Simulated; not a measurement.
## MoSTe/WSe2 (heterobilayer): the gap up the ladder of methods

Which level of theory is worth its cost for the gap of MoSTe/WSe2 (heterobilayer)?

Main program and level: unnamed code; density functionals, hybrids and G0W0, plane waves, PAW.

## 1. Starting point

The cell holds 6 atoms: 1 Mo, 1 S, 1 Te, 1 W and 2 Se. Its edges and angles: a = 3.270 Å, b = 3.270 Å, c = 43.900 Å, α = 90.0°, β = 90.0°, γ = 120.0°. Regions: layer 1 (MoSTe), 3 atoms (1 Mo, 1 S and 1 Te); layer 2 (WSe2), 3 atoms (1 W and 2 Se). Vacuum lies along c.

The structure was relaxed with LDA. The runs that relaxed it are not among those shown. Spin-orbit coupling is left out unless a step names it. The Coulomb interaction is cut off across the vacuum.

## 2. LDA on the 6×6×1 mesh

The cheap functional maps the bands first; the places of the edges decide which points the dearer methods must see.

This step: DFT, LDA, plane waves, PAW; PAW set soft_1.

The input, input.yaml:

```yaml
crystal:
  lattice:
    - [3.2699375088, 0.0, 0.0]
    - [-1.6349687544, 2.8318489514, 0.0]
    - [0.0, 0.0, 43.9]
  atoms:
    - { symbol: Mo, position: [0.3333333333, 0.6666666667, 0.4252716979] }
    - { symbol: S, position: [0.6666666667, 0.3333333333, 0.4587684496] }
    - { symbol: Te, position: [0.6666666667, 0.3333333333, 0.3820193645] }
    - { symbol: W, position: [0.3333333333, 0.6666666667, 0.5802566344] }
    - { symbol: Se, position: [0.6666666667, 0.3333333333, 0.6179806355] }
    - { symbol: Se, position: [0.6666666667, 0.3333333333, 0.5424988879] }
  periodic: [true, true, false]
kpoints:
  mp_grid: { grid: [6, 6, 1] }
  band_path:
    path:
      - [0, 0, 0]
      - [0.5, 0, 0]
      - [0.3333333333333, 0.3333333333333, 0]
      - [0, 0, 0]
    npoints: 10
hamiltonian:
  xc: lda
  pseudopotentials: { kind: paw, paw: { folder: soft_1 }, xc_functional: pbe }
scf:
  occupations: { method: fermi_dirac, width: 0.02 }
  n_extra_bands: 6
output:
  eigenvalues: true
  write_density: true
  write_potential: true
  elf: true
  volumetric_format: npy
```

On the command line:

```sh
> dft run input.yaml --threads 4 --pin off --max-ram 17510MiB --backend cpu --events-out ev --progress --plain --runs-dir out
```

Numbers of over 12 decimals in the logs are rounded to 6 here.

Log:

```text
scf.n_extra_bands = 6 over 41 filled bands (N_el = 82.0): the run solves 47 bands
Engine: dft, aarch64-unknown-linux-gnu
Pseudopotentials: kind: paw
Pseudopotential: Mo, paw, valence charge 14, recommended cutoff 420 eV (normal), soft_1/Mo.paw
Pseudopotential: S, paw, valence charge 6, recommended cutoff 420 eV (normal), soft_1/S.paw
Pseudopotential: Te, paw, valence charge 16, recommended cutoff 420 eV (normal), soft_1/Te.paw
Pseudopotential: W, paw, valence charge 14, recommended cutoff 420 eV (normal), soft_1/W.paw
Pseudopotential: Se, paw, valence charge 16, recommended cutoff 420 eV (normal), soft_1/Se.paw
Functional definition: SPW92
  exchange = slater_x
  correlation = pw_c
Crystal: 6 atoms, lattice volume = 406.513 Å³
Basis set: ecut = 420 eV, 8091 PW (Γ)
Bands: 47, of which v1, the nominal top of the filled ones, is band 41 counted from 1 (40 counted from 0)
Symmetry: 6 space group operations
Space group: P3m1 (ITA 156), of the structure as read, at distance tolerance 7.4e-5 Å
k-points: 7 of 36 (time reversal used)
Non-local potential: Mo, projectors of the file, l = 0: 3, l = 1: 2, l = 2: 2, l = 3: 1
Non-local potential: S, projectors of the file, l = 0: 2, l = 1: 2, l = 2: 1
Non-local potential: Te, projectors of the file, l = 0: 2, l = 1: 2, l = 2: 2, l = 3: 1
Non-local potential: W, projectors of the file, l = 0: 3, l = 1: 2, l = 2: 2, l = 3: 1
Non-local potential: Se, projectors of the file, l = 0: 2, l = 1: 2, l = 2: 3, l = 3: 1
PAW form: soft (Blöchl's): semilocal exchange-correlation on the pseudo side does not see the compensation charge
PAW frozen core: Mo, regenerated for the run's functional, and the local potential with it (the file was generated under x = pbe(κ = 0.804, μ = 0.219515), c = pbe(β = 0.066725))
PAW frozen core: S, regenerated for the run's functional, and the local potential with it (the file was generated under x = pbe(κ = 0.804, μ = 0.219515), c = pbe(β = 0.066725))
PAW frozen core: Te, regenerated for the run's functional, and the local potential with it (the file was generated under x = pbe(κ = 0.804, μ = 0.219515), c = pbe(β = 0.066725))
PAW frozen core: W, regenerated for the run's functional, and the local potential with it (the file was generated under x = pbe(κ = 0.804, μ = 0.219515), c = pbe(β = 0.066725))
PAW frozen core: Se, regenerated for the run's functional, and the local potential with it (the file was generated under x = pbe(κ = 0.804, μ = 0.219515), c = pbe(β = 0.066725))
PAW one-centre angular grid: Mo, 590 points (default); XC on 64 Gauss nodes
PAW one-centre angular grid: S, 110 points (default); XC on 64 Gauss nodes
PAW one-centre angular grid: Te, 590 points (default); XC on 64 Gauss nodes
PAW one-centre angular grid: W, 590 points (default); XC on 64 Gauss nodes
PAW one-centre angular grid: Se, 590 points (default); XC on 64 Gauss nodes
Initial wavefunctions: pseudopotential atomic-orbital guess
Functional: x = slater, c = lda
SCF iter   1: F=—  HF=-33441.779211 eV  |F-HF|=—  |Δ(HF+E_count)|=         —  Δρ=2.88e-2  dr2=6.18e0  ethr=3.10e-3  ⟨swp⟩=16.4  Hψ=2000  notcnv=0
preconditioner: auto → Resta (q_TF=auto, 2.089 Å⁻¹)  ε∞=2.9  [insulator: Δε(μ)=0.900 eV  Ē_g=7.997 eV  σ=0.020 eV  W_gap=1.00  n_scr=28 (ndim 8)  ℏωp=11.1 eV  f_vac=0.674  D(μ)=0.00/eV (n_scr^D=0)  ε∞_Penn≈2.9  vacuum switching on, ρ_ref=4.6e-3 e/Å³]
SCF iter   2: F=—  HF=-33440.942790 eV  |F-HF|=—  |Δ(HF+E_count)|=   8.36e-1  Δρ=2.31e-2  dr2=5.42e1  ethr=3.10e-3  ⟨swp⟩=4.9  Hψ=891  notcnv=0  defer=7  recentre
preconditioner: auto → LDOS  [metal: Δε(μ)=0.036 eV  Ē_g=7.425 eV  σ=0.020 eV  W_gap=0.36  n_scr=28 (ndim 8)  ℏωp=11.1 eV  f_vac=0.673  D(μ)=15.04/eV (n_scr^D=150)  β→1.0]
SCF iter   3: F=—  HF=-33440.783203 eV  |F-HF|=—  |Δ(HF+E_count)|=   1.60e-1  Δρ=1.78e-2  dr2=2.49e0  ethr=3.10e-3  ⟨swp⟩=4.9  Hψ=703  notcnv=0  defer=8
SCF iter   4: F=—  HF=-33440.740716 eV  |F-HF|=—  |Δ(HF+E_count)|=   4.25e-2  Δρ=1.13e-2  dr2=7.40e0  ethr=3.04e-3  ⟨swp⟩=4.3  Hψ=659  notcnv=0  defer=9  recentre
SCF iter   5: F=—  HF=-33440.254182 eV  |F-HF|=—  |Δ(HF+E_count)|=   4.87e-1  Δρ=2.85e-3  dr2=1.41e-1  ethr=3.04e-3  ⟨swp⟩=3.4  Hψ=597  notcnv=0  defer=9
SCF iter   6: F=—  HF=-33440.369819 eV  |F-HF|=—  |Δ(HF+E_count)|=   1.16e-1  Δρ=7.11e-3  dr2=1.52e0  ethr=1.72e-4  ⟨swp⟩=6.4  Hψ=851  notcnv=0  defer=8
SCF iter   7: F=—  HF=-33440.238497 eV  |F-HF|=—  |Δ(HF+E_count)|=   1.31e-1  Δρ=1.24e-3  dr2=1.02e-1  ethr=1.72e-4  ⟨swp⟩=5.9  Hψ=744  notcnv=0  defer=9
SCF iter   8: F=—  HF=-33440.233639 eV  |F-HF|=—  |Δ(HF+E_count)|=   4.86e-3  Δρ=8.44e-4  dr2=2.40e-2  ethr=1.24e-4  ⟨swp⟩=3.4  Hψ=536  notcnv=0  defer=10
SCF iter   9: F=—  HF=-33440.231781 eV  |F-HF|=—  |Δ(HF+E_count)|=   1.86e-3  Δρ=4.13e-4  dr2=1.37e-2  ethr=2.92e-5  ⟨swp⟩=3.1  Hψ=532  notcnv=0  defer=10
SCF iter  10: F=—  HF=-33440.229850 eV  |F-HF|=—  |Δ(HF+E_count)|=   1.93e-3  Δρ=4.37e-4  dr2=4.69e-3  ethr=1.67e-5  ⟨swp⟩=4.0  Hψ=493  notcnv=0  defer=10
SCF iter  11: F=—  HF=-33440.229123 eV  |F-HF|=—  |Δ(HF+E_count)|=   7.27e-4  Δρ=1.53e-4  dr2=1.02e-3  ethr=5.72e-6  ⟨swp⟩=2.9  Hψ=517  notcnv=0  defer=9
SCF iter  12: F=—  HF=-33440.228854 eV  |F-HF|=—  |Δ(HF+E_count)|=   2.68e-4  Δρ=7.92e-5  dr2=3.71e-5  ethr=1.24e-6  ⟨swp⟩=3.3  Hψ=537  notcnv=0  defer=9
SCF iter  13: F=—  HF=-33440.228634 eV  |F-HF|=—  |Δ(HF+E_count)|=   2.20e-4  Δρ=2.05e-5  dr2=3.03e-6  ethr=4.52e-8  ⟨swp⟩=3.4  Hψ=606  notcnv=0  defer=9
SCF iter  14: F=—  HF=-33440.228635 eV  |F-HF|=—  |Δ(HF+E_count)|=   9.49e-7  Δρ=6.09e-6  dr2=1.79e-7  ethr=3.70e-9  ⟨swp⟩=3.0  Hψ=614  notcnv=0  defer=9
SCF iter  15: F=-33440.228635 eV  HF=-33440.228635 eV  |F-HF|=5.23e-8  |Δ(HF+E_count)|=   5.30e-8  Δρ=2.31e-6  dr2=6.37e-8  ethr=1.22e-10  ⟨swp⟩=17.7  Hψ=1472  notcnv=0
SCF 1 converged in 15 iterations: F = -33440.228635 eV  dr2 = 6.37e-8
[...]
NSCF: frozen V_eff on 31 k-points
WARN: The output density's exchange-correlation potential varies sharply where the density is thin. Do not read a vacuum level from v_tot or v_xc, or from such a field of the output density. On a cell that repeats whose density bears no net charge and no dipole along the vacuum's axis use v_es (v_loc + v_h of the components); under efield.dipole_correction with no amplitude use v_es + v_field, which holds any externa [...]
SCF converged after 15 iterations
Free energy (F): -33440.228635 eV
Harris-Foulkes:  -33440.228635 eV  (|F-HF|=5.23e-8)
Internal energy: -33440.228634 eV  (E = F + TS)
E sigma→0 (E₀):  -33440.228634 eV
Entropy (-TS):   -0.000000 eV (-0.000 meV/atom)
Fermi energy:    -4.433754 eV
--- Per-component energies (eV) ---
  E_band       = -2620.680924
  E_kinetic    = 1353.681044
  E_local      = -434994.409244  (includes V_loc(G=0)·N_el)
  E_nonlocal   = -457.909425
  E_hartree    = 216714.312917
  E_xc         = -823.493653
  E_vxc        = -821.065921  (∫ρ·V_xc dr)
  E_paw        = -20612.955968  (= ΣΔE_a)
  E_vpaw       = -1129.630068  (= ΣTr[D̂ρ^β])
  E_aug_tail   = -0.000495  (compensation charges beyond the density's cutoff)
  E_ewald      = 205374.523564
  E_core_change = 6.022625  (= ΣΔE_core)
  E_smearing   = -0.000000  (= −TS)
  E_closure    = -0.000000  (closes the sum)
  Σ components = -33440.228635   (vs F -33440.228635, Δ=0.00e0)
--- Band table (eV; the first three rows and the last of 7) ---
  k-point 0: bands = [... 37 lower, -5.9368, -5.9368, -5.4940, -4.8112, -2.5661 (-2.5660°), -2.5661 (-2.5660°), -1.6377, -1.6377, ... 2 higher]
  k-point 1: bands = [... 37 lower, -6.4641, -6.0740, -5.5564, -5.1583, -3.2928, -2.8445, -2.5896, -2.4091, ... 2 higher]
  k-point 2: bands = [... 37 lower, -6.2499, -6.0973, -5.9362, -5.9064, -3.9172, -3.3021, -2.5850, -2.3261, ... 2 higher]
  k-point 6: bands = [... 37 lower, -7.5208, -6.9672, -5.6930, -4.7164, -4.0393, -3.1681, -3.0634, -2.2488, ... 2 higher]
  ° read free of the cell's end (the report's vacuum.weakly_bound_levels)
```

The job ended after 11 s (4 threads of Arm Neoverse V2, shared host; peak memory 0.98 GiB; 44 s of CPU time).

Numbers from this step:

```yaml
filled_bands: 41
gap: 0.5433 eV
valence_top_at: K
conduction_bottom_at: k = (0.200, 0.200, 0.000)
least_direct_gap: 0.6771 eV
cell_height: 43.90 Å
thickness_between_outer_atoms: 10.36 Å
ionisation_potential_top_face: 5.382 eV
electron_affinity_top_face: 4.839 eV
```

The gap is indirect, with the least direct gap 0.13 eV higher.

## 3. LDA+SOC on the 6×6×1 mesh

Spin-orbit coupling can split or shift the edges; a non-collinear run measures by how much.

This step: DFT, LDA with spin-orbit coupling, plane waves, PAW; PAW set soft_1.

input.yaml, the sections that differ from step 2:

```yaml
kpoints:
  mp_grid: { grid: [6, 6, 1] }
  band_path:
    path:
      - [0.0, 0.0, 0.0]
      - [0.5, 0.0, 0.0]
      - [0.3333333333, 0.3333333333, 0.0]
      - [0.2, 0.2, 0.0]
    npoints: 1
hamiltonian:
  xc: lda
  pseudopotentials: { kind: paw_fr, paw: { folder: soft_1 }, xc_functional: pbe }
scf:
  occupations: { method: fermi_dirac, width: 0.02 }
  n_extra_bands: 12
magnetization:
  noncollinear: true
  spin_orbit: true
# crystal, output: as in step 2
```

Log:

```text
[...]
non-collinear run that drives no moment, with spin-orbit: no starting moment large enough to seed its density (crystal.atoms[].spin), no starting occupations that ask for one, no magnetisation constraint and no magnetic field, so the semilocal B_xc is pinned to zero
Crystal: 6 atoms, lattice volume = 406.513 Å³
Basis set: ecut = 420 eV, 8091 PW (Γ)
Bands: 94, of which v1, the nominal top of the filled ones, is band 82 counted from 1 (81 counted from 0)
Symmetry: 6 space group operations + 6 with time reversal
[...]
k-points: 7 of 36 (time reversal used)
Projection manifold: j_resolved (fully-relativistic pseudo-atomic orbitals)
[...]
SCF iter   1: F=—  HF=-33469.470867 eV  |F-HF|=—  |Δ(HF+E_count)|=         —  Δρ=2.90e-2  dr2=6.17e0  dr2_m=0.00e0 (ungated)  ethr=3.10e-3  |M|=0.00e0 ∫|m|=0.00e0 μB  |m|>n=0.0e0 m-floor=0.0e0 τ_xc=0.0e0  β_m=0.30  ⟨swp⟩=11.7  Hψ=4251  notcnv=0
[...]
site 3: m = (+0.0000, +0.0000, +0.0000) μB, |m| = 0.0000 μB  (R = 1.04 Å)
  site 4: m = (+0.0000, +0.0000, +0.0000) μB, |m| = 0.0000 μB  (R = 1.04 Å)
  site 5: m = (+0.0000, +0.0000, +0.0000) μB, |m| = 0.0000 μB  (R = 1.04 Å)
Free energy (F): -33467.907347 eV
[...]
Internal energy: -33467.907335 eV  (E = F + TS)
E sigma→0 (E₀):  -33467.907341 eV
Entropy (-TS):   -0.000012 eV (-0.002 meV/atom)
Fermi energy:    -4.316208 eV
[...]
--- Band table (eV; the first three rows and the last of 7) ---
  k-point 0: bands = [... 78 lower, -5.4481, -5.4481, -4.7528, -4.7528, -2.5878 (-2.5878°), -2.5878 (-2.5878°), -2.5364 (-2.5364°), -2.5364 (-2.5364°), ... 8 higher]
  k-point 1: bands = [... 78 lower, -5.5790, -5.4982, -5.1268, -5.1060, -3.3175, -3.3135, -2.8549, -2.8442, ... 8 higher]
  k-point 2: bands = [... 78 lower, -6.0368, -6.0169, -5.7443, -5.7400, -3.9303, -3.8802, -3.3000, -3.2921, ... 8 higher]
  k-point 6: bands = [... 78 lower, -5.7718, -5.5874, -4.9259, -4.4657, -4.0462, -4.0181, -3.1616, -3.1586, ... 8 higher]
  ° read free of the cell's end (the report's vacuum.weakly_bound_levels)
[key lines of the parts left out:]
SCF converged after 15 iterations
Magnetization: |M| = 0.0000 μB,  M = (+0.0000, +0.0000, +0.0000) μB
```

The job ended after 47 s (4 threads; peak memory 2.9 GiB).

Numbers from this step:

- gap: 0.2937 eV
- valence top at: K
- conduction bottom at: k = (0.200, 0.200, 0.000)
- least direct gap: 0.4195 eV
- cell height: 43.90 Å
- thickness between outer atoms: 10.36 Å
- ionisation potential (top face): 5.133 eV
- electron affinity (top face): 4.840 eV

The gap stands −0.25 eV against LDA.

## 4. HSE06 on the 6×6×1 mesh

The screened hybrid is the usual rung above semilocal functionals: a quarter of exact exchange, cut off beyond a few ångström.

This step: DFT, HSE06, plane waves, PAW; PAW set soft_1.

input.yaml, the sections that differ from step 3:

```yaml
hamiltonian:
  xc: hse06
  pseudopotentials: { kind: paw, paw: { folder: soft_1 } }
scf:
  occupations: { method: fixed }
  n_extra_bands: 6
output:
  eigenvalues: true
# crystal, kpoints: as in step 3
# magnetization: removed
```

Log:

```text
[...]
davidson cushion auto → on  (no smearing: the cushion is to keep the highest requested band from converging to the state above it; pin scf.eigensolver.cushion to override)
Crystal: 6 atoms, lattice volume = 406.513 Å³
Basis set: ecut = 420 eV, 8091 PW (Γ)
Bands: 47, of which v1, the nominal top of the filled ones, is band 41 counted from 1 (40 counted from 0)
Symmetry: 6 space group operations
[...]
k-points: 7 of 36 (time reversal used)
[...]
k-point 0: bands = [... 37 lower, -6.1229, -6.1229, -5.6476, -4.8936, -2.0471, -2.0471, -1.2875, -0.9700, ... 2 higher]
  k-point 1: bands = [... 37 lower, -6.7758, -6.3578, -5.7895, -5.2818, -2.8474, -2.2648, -2.1043, -1.7952, ... 2 higher]
  k-point 2: bands = [... 37 lower, -6.5791, -6.3958, -6.1820, -6.1467, -3.5344, -2.8952, -1.9649, -1.7134, ... 2 higher]
  k-point 6: bands = [... 37 lower, -8.0440, -7.3923, -5.8489, -4.7095, -3.6965, -2.7228, -2.5656, -1.6896, ... 2 higher]
  the weakly bound empty levels are not read free of the cell's end (exact_exchange)
[key lines of the parts left out:]
Free energy (F): -34176.206112 eV
Fermi energy:    -4.709486 eV
```

Wall time 2.3 min (4 threads); peak memory 7.9 GiB.

Numbers from this step:

```yaml
gap: 0.8655 eV
valence_top_at: K
conduction_bottom_at: k = (0.200, 0.200, 0.000)
least_direct_gap: 1.013 eV
ionisation_potential_top_face: 5.481 eV
electron_affinity_top_face: 4.616 eV
```

The gap stands +0.32 eV against LDA.

(Continued in part 2 of 2.)

[Paths, hosts, dates, memory and timing lines, banners, echoed tables and standing remarks are left out of the program output.]

[Logs are printed without paths, hosts, clocks, repeated set-up lines and the standing remarks that a program may print on its own settings, such as how far it seeks lower states.]

[Runs of the session that timed out or met a known fault of the program may be left out.]

[Cells called generated may have been cut or substituted from an entry of the Crystallography Open Database or the Materials Project.]

[Hosts, paths, dates, database ids (printed as entryN), source tags and the programs' standing remarks are cut or masked in the printed files.]
